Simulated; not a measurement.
Rh chain started as a zigzag, one Rh replaced by Si: transmission against energy.

Method: DFT RPBE, plane waves, PAW; transmission of a junction in a chain. Run with cutoff 420 eV, 1×1×7 k-mesh, Fermi-Dirac occupations, smearing width 0.05 eV, collinear spin, defect one Rh replaced by Si, starting moments on Rh, summing to 15.52 μB. The run is spin-polarised, with a total moment of 17.31 μB a cell (absolute 17.68). The program's warnings: xc potential rough in thin density. The largest term of its error estimate for the conductance is 16 %.

Transmission against energy, zero at the Fermi level:

| energy (eV) | spin up | spin down |
| --- | --- | --- |
| -2.00 | 2.38 | 0.905 |
| -1.90 | 2.59 | 0.773 |
| -1.79 | 2.71 | 0.934 |
| -1.69 | 2.64 | 1.59 |
| -1.58 | 2.91 | 2.09 |
| -1.48 | 3.04 | 2.27 |
| -1.37 | 3.20 | 2.42 |
| -1.23 | 3.98 | 2.68 |
| -1.12 | 3.45 | 2.94 |
| -1.02 | 2.22 | 2.83 |
| -0.92 | 2.45 | 2.48 |
| -0.84 | 2.87 | 2.54 |
| -0.81 | 1.91 | 2.59 |
| -0.70 | 2.59 | 2.81 |
| -0.60 | 3.66 | 3.13 |
| -0.49 | 3.09 | 3.44 |
| -0.42 | 3.12 | 3.54 |
| -0.39 | 3.11 | 3.58 |
| -0.28 | 3.01 | 3.73 |
| -0.18 | 2.48 | 3.67 |
| -0.07 | 0.860 | 3.38 |
| -0.01 | 0.933 | 3.42 |
| 0.07 | 1.13 | 2.87 |
| 0.17 | 1.50 | 2.44 |
| 0.28 | 1.81 | 2.69 |
| 0.38 | 1.87 | 2.97 |
| 0.48 | 1.78 | 3.19 |
| 0.59 | 1.52 | 3.00 |
| 0.69 | 1.34 | 2.21 |
| 0.80 | 1.35 | 2.32 |
| 0.91 | 1.36 | 2.37 |
| 1.01 | 1.37 | 1.90 |
| 1.11 | 1.37 | 1.97 |
| 1.22 | 1.37 | 1.97 |
| 1.36 | 1.37 | 1.86 |
| 1.47 | 1.36 | 1.55 |
| 1.57 | 1.34 | 1.33 |
| 1.68 | 1.30 | 1.32 |
| 1.78 | 1.24 | 1.30 |
| 1.89 | 1.11 | 1.26 |
| 1.99 | 0.946 | 1.21 |

Q: What does this show?

At the Fermi level the transmission is 0.949 (spin up) and 3.38 (spin down). Each channel passes at most one electron wave, so a value between whole numbers means that at least one channel is partly reflected.

The run (SCF, transmission and DOS, RPBE, spin-polarised, SiRh13, 14 atoms, k-mesh 1×1×7, cutoff 420 eV) took 4.9 min on 4 threads of Arm Neoverse V2, shared host.

[Hosts, paths, dates, database ids (printed as entryN), source tags and the programs' standing remarks are cut or masked in the printed files.]
